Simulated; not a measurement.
# I(V) of Ag(111) / 4.5 Å / 5 layers Al(111) / 5.5 Å / Ag(111), part 2 of 2

Does scattering inside the middle film matter for Ag(111) / 4.5 Å / 5 layers Al(111) / 5.5 Å / Ag(111)?

unnamed code; plane-wave DFT, PBE, PAW files; density and current solved under bias between two reservoirs (Landauer), atoms on ideal sites; PAW set soft_1.

So far. Step 2 (With a voltage probe of 50 meV): The biased cycles converged, and the potential of a lead differs from one period to the next by at most 45 meV, within some hundredths of an eV as wanted.

## 3. Coherent transport alone

The probe is taken away, which leaves coherent transport: elastic scattering and the film's resonances stay, the loss of phase and energy in the film goes, and states bound in the film are filled by rule, by the side they lie on.

Input file input.yaml:

```yaml
crystal:
  lattice:
    - [2.8893797293, 0.0, 0.0]
    - [-1.4446898646, 2.5022762467, 0.0]
    - [0.0, 0.0, 80.3576531888]
  atoms:
    - { symbol: Ag, position: [0.0, 0.0, 0.0871105579] }
    - { symbol: Ag, position: [0.3333333333, 0.6666666667, 0.1164689149] }
    - { symbol: Ag, position: [0.6666666667, 0.3333333333, 0.1458272719] }
    - { symbol: Ag, position: [0.0, 0.0, 0.1751856289] }
    - { symbol: Ag, position: [0.3333333333, 0.6666666667, 0.2045439859] }
    - { symbol: Ag, position: [0.6666666667, 0.3333333333, 0.2339023429] }
    - { symbol: Ag, position: [0.0, 0.0, 0.2632606999] }
    - { symbol: Ag, position: [0.3333333333, 0.6666666667, 0.2926190569] }
    - { symbol: Ag, position: [0.6666666667, 0.3333333333, 0.3219774139] }
    - { symbol: Ag, position: [0.0, 0.0, 0.3513357709] }
    - { symbol: Ag, position: [0.3333333333, 0.6666666667, 0.3806941279] }
    - { symbol: Al, position: [0.6666666667, 0.3333333333, 0.4366937722] }
    - { symbol: Al, position: [0.0, 0.0, 0.4652357948] }
    - { symbol: Al, position: [0.3333333333, 0.6666666667, 0.4937778173] }
    - { symbol: Al, position: [0.6666666667, 0.3333333333, 0.5223198398] }
    - { symbol: Al, position: [0.0, 0.0, 0.5508618623] }
    - { symbol: Ag, position: [0.0, 0.0, 0.6193058721] }
    - { symbol: Ag, position: [0.3333333333, 0.6666666667, 0.6486642291] }
    - { symbol: Ag, position: [0.6666666667, 0.3333333333, 0.6780225861] }
    - { symbol: Ag, position: [0.0, 0.0, 0.7073809431] }
    - { symbol: Ag, position: [0.3333333333, 0.6666666667, 0.7367393001] }
    - { symbol: Ag, position: [0.6666666667, 0.3333333333, 0.7660976571] }
    - { symbol: Ag, position: [0.0, 0.0, 0.7954560141] }
    - { symbol: Ag, position: [0.3333333333, 0.6666666667, 0.8248143711] }
    - { symbol: Ag, position: [0.6666666667, 0.3333333333, 0.8541727281] }
    - { symbol: Ag, position: [0.0, 0.0, 0.8835310851] }
    - { symbol: Ag, position: [0.3333333333, 0.6666666667, 0.9128894421] }
kpoints:
  mp_grid: { grid: [8, 8, 1] }
hamiltonian:
  xc: pbe
  pseudopotentials: { kind: paw, paw: { folder: soft_1 } }
scf:
  occupations: { method: fermi_dirac, width: 0.1 }
  max_iter: 80
output:
  current_voltage:
    leads: [[4, 5], [20, 21]]
    bias: [0.5]
    kmesh: [14, 14]
    de: 0.036
    electrode_ends: [10, 16]
  write_potential: true
  write_density: true
  volumetric_format: npy
```

Launch:

```bash
dft run input.yaml --threads 4 --pin off --max-ram 15360MiB --backend cpu --events-out ev --progress --plain --runs-dir out
```

Numbers of over 12 decimals in the logs are rounded to 6 here.

The program printed:

```text
[...]
Crystal: 27 atoms, lattice volume = 580.988 Å³
Basis set: ecut = 420 eV, 11345 PW (Γ)
Bands: 260, of which v1, the nominal top of the filled ones, is band 217 counted from 1 (216 counted from 0)
Symmetry: 6 space group operations
[...]
k-points: 10 of 64 (time reversal used)
[...]
SCF iter   1: F=—  HF=-169687.817913 eV  |F-HF|=—  |Δ(HF+E_count)|=         —  Δρ=6.47e-2  dr2=9.87e2  ethr=3.10e-3  ⟨swp⟩=6.6  Hψ=10359  notcnv=0  defer=107
[...]
SCF iter  11: F=-169678.558550 eV  HF=-169678.558550 eV  |F-HF|=2.92e-8  |Δ(HF+E_count)|=   5.92e-8  Δρ=2.42e-6  dr2=3.74e-8  ethr=2.31e-11  ⟨swp⟩=13.0  Hψ=10836  notcnv=0
SCF 1 converged in 11 iterations: F = -169678.558550 eV  dr2 = 3.74e-8
[...]
bias +0 V, iteration  1: dr2 8.48e-2 eV, mean Fermi level 11.3435 eV
bias +0 V, iteration  2: dr2 3.06e-3 eV, mean Fermi level 11.3420 eV
bias +0 V, iteration  3: dr2 7.44e-4 eV, mean Fermi level 11.3445 eV
bias +0 V, iteration  4: dr2 2.17e-5 eV, mean Fermi level 11.3442 eV
bias +0 V, iteration  5: dr2 1.24e-6 eV, mean Fermi level 11.3444 eV
bias +0 V, iteration  6: dr2 1.04e-7 eV, mean Fermi level 11.3444 eV
bias +0 V, iteration  7: dr2 1.22e-8 eV, mean Fermi level 11.3445 eV
bias +0.5 V, iteration  1: dr2 1.69e2 eV, mean Fermi level 11.3032 eV
bias +0.5 V, iteration  2: dr2 1.34e1 eV, mean Fermi level 11.3018 eV
bias +0.5 V, iteration  3: dr2 8.30e-1 eV, mean Fermi level 11.3078 eV
bias +0.5 V, iteration  4: dr2 2.37e-2 eV, mean Fermi level 11.3087 eV
bias +0.5 V, iteration  5: dr2 5.34e-5 eV, mean Fermi level 11.3086 eV
bias +0.5 V, iteration  6: dr2 3.48e-5 eV, mean Fermi level 11.3085 eV
bias +0.5 V, iteration  7: dr2 1.75e-6 eV, mean Fermi level 11.3085 eV
bias +0.5 V, iteration  8: dr2 9.73e-7 eV, mean Fermi level 11.3084 eV
bias +0.5 V, iteration  9: dr2 9.71e-8 eV, mean Fermi level 11.3085 eV
transmission: 114 of 1104 steps passed
transmission: 222 of 1104 steps passed
[...]
transmission: 1104 of 1104 steps passed
[...]
SCF converged after 11 iterations
Free energy (F): -169678.558550 eV
[...]
Internal energy: -169678.213253 eV  (E = F + TS)
E sigma→0 (E₀):  -169678.385902 eV
Entropy (-TS):   -0.345297 eV (-12.789 meV/atom)
Fermi energy:    11.336655 eV
[...]
--- Band table (eV; the first three rows and the last of 10) ---
  k-point 0: bands = [... 213 lower, 8.3411, 8.3417, 8.3417, 8.4109, 8.4109, 8.4120, 8.4120, 9.1867, ... 39 higher]
  k-point 1: bands = [... 213 lower, 8.3593, 8.4306, 8.4316, 8.7181, 8.7288, 9.3401, 9.3480, 10.1046, ... 39 higher]
  k-point 2: bands = [... 213 lower, 9.0452, 9.0642, 9.3289, 9.7915, 9.8029, 10.6084, 10.6186, 11.4683, ... 39 higher]
  k-point 9: bands = [... 213 lower, 13.5965, 13.5976, 13.6460, 13.6469, 13.6617, 13.6824, 13.6829, 13.8152, ... 39 higher]
--- Current–voltage curve ---
[...]
electrodes : end at 30.59 and 49.77 Å
  density    : 290 bands, filled at a thermal energy of 1.000e-1 eV; current at 300 K
[...]
At 0 V the conductance is 2.4240e-6 S, 3.3526e13 S/m².
  At 0.5 V, more electrons lie in bound states, which couple to no lead and are filled by their side, than have moved since 0 V: before a thin film that holds them the field can be low. See output.current_voltage.electrode_ends.
```

Run time: 3.3 min. Hardware: 4 threads of Intel Xeon Platinum 8559C (Emerald Rapids), shared host; peak memory 3.8 GiB.

This step gave:

- conductance at 0 V: 3.35e13 S/m²
- conductance at 0 V per cell: 0.03128 G₀
- current at 0.5 V: 1.25e-6 A
- voltage drop at 0.5 V: 0.4902 V
- I/V at the lowest positive bias, per cell: 0.03230 G₀

Cell area 7.230 Å². The current through one cell, I by bias:

| bias (V) | current through one cell, I (μA) |
| --- | --- |
| 0.000 | 0 |
| 0.500 | 1.25 |

Curves for up to five of the biases; the window between the two Fermi levels is ±V/2. Transmission per spin, zone mean against energy, zero at the mean Fermi level; read off at these points:

| energy (eV) | 0 V | 0.5 V |
| --- | --- | --- |
| -0.540 | - | 0.0196 |
| -0.504 | - | 0.0178 |
| -0.468 | - | 0.0187 |
| -0.432 | - | 0.0219 |
| -0.396 | - | 0.0267 |
| -0.360 | - | 0.0306 |
| -0.324 | - | 0.0329 |
| -0.288 | 0.0166 | 0.0424 |
| -0.252 | 0.0369 | 0.0400 |
| -0.216 | 0.0189 | 0.0316 |
| -0.180 | 0.0235 | 0.0277 |
| -0.144 | 0.0313 | 0.0246 |
| -0.108 | 0.0384 | 0.0183 |
| -0.072 | 0.0382 | 0.0226 |
| -0.036 | 0.0479 | 0.0367 |
| 0.000 | 0.0275 | 0.0235 |
| 0.036 | 0.0237 | 0.0308 |
| 0.072 | 0.0248 | 0.0400 |
| 0.108 | 0.0278 | 0.0479 |
| 0.144 | 0.0334 | 0.0427 |
| 0.180 | 0.0292 | 0.0459 |
| 0.216 | 0.0184 | 0.0297 |
| 0.252 | 0.0157 | 0.0286 |
| 0.288 | 0.0152 | 0.0313 |
| 0.324 | - | 0.0339 |
| 0.360 | - | 0.0447 |
| 0.396 | - | 0.0280 |
| 0.432 | - | 0.0207 |
| 0.468 | - | 0.0185 |
| 0.504 | - | 0.0173 |
| 0.540 | - | 0.0200 |

The open channels of the leads at 0 V, zone mean by energy, zero at the Fermi level:

| energy (eV) | channels left | channels right |
| --- | --- | --- |
| -0.288 | 0.842 | 0.842 |
| -0.252 | 0.842 | 0.842 |
| -0.216 | 0.842 | 0.842 |
| -0.180 | 0.842 | 0.842 |
| -0.144 | 0.842 | 0.842 |
| -0.108 | 0.842 | 0.842 |
| -0.072 | 0.842 | 0.842 |
| -0.036 | 0.842 | 0.842 |
| 0.000 | 0.842 | 0.842 |
| 0.036 | 0.842 | 0.842 |
| 0.072 | 0.811 | 0.811 |
| 0.108 | 0.811 | 0.811 |
| 0.144 | 0.811 | 0.811 |
| 0.180 | 0.811 | 0.811 |
| 0.216 | 0.811 | 0.811 |
| 0.252 | 0.811 | 0.811 |
| 0.288 | 0.811 | 0.811 |

Table of Hartree potential energy less that at 0 V, planar mean, 0.5 V by z:

z (Å), Hartree potential energy less that at 0 V, planar mean, 0.5 V (eV) and a bar from the least value:
```
        0     -0.035 ###############
        2      0.057 #####################
        4      0.149 ##########################
        6      0.213 ##############################
        8      0.213 ##############################
       10      0.213 ##############################
       12      0.212 ##############################
       14      0.212 ##############################
       16      0.211 ##############################
       18      0.209 ##############################
       20      0.209 ##############################
       22      0.209 ##############################
       24      0.209 ##############################
       26      0.210 ##############################
       28      0.212 ##############################
       30      0.209 ##############################
       32      0.199 #############################
       34      0.158 ###########################
       36      0.177 ############################
       38      0.189 #############################
       40      0.177 ############################
       42      0.171 ###########################
       44      0.180 ############################
       46      0.104 #######################
       48     -0.198 #####
       50     -0.279 
       52     -0.285 
       54     -0.280 
       56     -0.278 
       58     -0.280 
       60     -0.280 
       62     -0.281 
       64     -0.283 
       66     -0.284 
       68     -0.284 
       70     -0.285 
       72     -0.286 
       74     -0.285 
       76     -0.235 ###
       78     -0.145 ########
       80     -0.052 ##############
```

The conductance at 0 V is 3.4e13 S/m², 2.9 % over the 3.3e13 S/m² of the last finished run.

## 4. Summary of results

- conductance at 0 V, with the probe: 3.3e13 S/m²
- current density at 0.5 V, with the probe: 1.65e13 A/m²
- voltage drop at 0.5 V, with the probe: 0.489 V

What this shows: With the voltage probe the junction passes 1.7e13 A/m² at 0.5 V and has a conductance of 3.3e13 S/m² at 0 V. With 0.030 G0 per surface cell the junction is in the tunnelling regime. 97.8 % of the bias falls between the cuts in the two leads at 0.5 V, the rest at the reservoirs. On every other k-point the current with the probe differs by up to 2.5 % (at 0.5 V), a sign, though no proof, that the mesh serves. On every other k-point the current without the probe differs by up to 9.1 % (at 0.5 V), a sign, though no proof, that the mesh serves. With the voltage probe the current at 0.5 V is 0.956 times that of coherent transport alone, a difference no larger than the currents' own change on the half mesh. Al(111) is stretched by 0.94 % in plane to fit Ag(111), at its own atomic volume.

[Logs are printed without paths, hosts, clocks, repeated set-up lines and the standing remarks that a program may print on its own settings, such as how far it seeks lower states.]

[Hosts, paths, dates, database ids (printed as entryN), source tags and the programs' standing remarks are cut or masked in the printed files.]
